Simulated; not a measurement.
In doubt: masses and optical values from hybrid runs of this build are listed as unsure (in some of the runs), which bears on the screening that GW takes from such a start.

System: Bi3B4As (ordered alloy, started on the zincblende lattice) (P-43m).

```yaml
crystal:
  lattice:
    - [5.33704, 0.00000, 0.00000]
    - [0.00000, 5.33704, 0.00000]
    - [0.00000, 0.00000, 5.33704]
  atoms:
    - { symbol: As, position: [0.00000, 0.00000, 0.00000] }
    - { symbol: B, position: [0.76703, 0.76703, 0.76703] }
    - { symbol: Bi, position: [0.50000, 0.50000, 0.00000] }
    - { symbol: B, position: [0.23297, 0.23297, 0.76703] }
    - { symbol: Bi, position: [0.50000, 0.00000, 0.50000] }
    - { symbol: B, position: [0.23297, 0.76703, 0.23297] }
    - { symbol: Bi, position: [0.00000, 0.50000, 0.50000] }
    - { symbol: B, position: [0.76703, 0.23297, 0.23297] }
```

The structure was relaxed with PBE. The runs that relaxed it are not among those shown. Spin-orbit coupling is left out unless a run names it. PAW set soft_2, made with PBE.

Gaps computed with an electronic-structure code without a self-energy: HSE06 1.03 eV and r2SCAN 0.60 eV.

Q: What gap should G0W0 on HSE06 give (2×2×2 mesh, 185 empty bands, screening to 66 eV, default PAW files)?

About 1.00 eV: on its mesh the run moves the gap from 1.11 eV by −0.11 eV. Among the scalar-relativistic levels given, HSE06 is nearest (+0.03 eV). Bands and cutoff are finite, so the gap is not at the basis limit. The miss can reach some tenths of an eV and take either sign; the mesh is an error of its own. The 2×2×2 mesh is coarse for this cell (its supercell is 11 Å along the shortest edge). The RPA ε∞ on it, from the HSE06 start, is 23.70; such meshes misread the long-range screening, most where the gap is narrow. The program warns that the mesh is coarse for exact exchange, which bears on the hybrid start's gap. Where an edge is built on 6p states of lead, bismuth or thallium, scalar-relativistic gaps usually stand too wide, by a few tenths to over one eV. The many-body steps are scalar-relativistic: spin-orbit coupling is not in them.

Run times and hardware (Bi3B4As, 8 atoms), all on 8 threads of Arm Neoverse V2, shared host:

| run | level | k-mesh | cutoff | empty bands | screening cutoff | frequencies | wall time |
| --- | --- | --- | --- | --- | --- | --- | --- |
| SCF and bands | HSE06 | 4×4×4 | 420 eV | – | – | – | 34 s |
| SCF and bands | r2SCAN | 4×4×4 | 500 eV | – | – | – | 2.1 s |
| G0W0 | HSE06 | 2×2×2 | 420 eV | 185 | 66 eV | contour deformation | 23 s |

[Paths, hosts, dates, memory and timing lines, banners, echoed tables and standing remarks are left out of the program output.]

[Logs are printed without paths, hosts, clocks, repeated set-up lines and the standing remarks that a program may print on its own settings, such as how far it seeks lower states.]

[Runs of the session that timed out or met a known fault of the program may be left out.]

[Cells called generated may have been cut or substituted from an entry of the Crystallography Open Database or the Materials Project.]

[Hosts, paths, dates, database ids (printed as entryN), source tags and the programs' standing remarks are cut or masked in the printed files.]
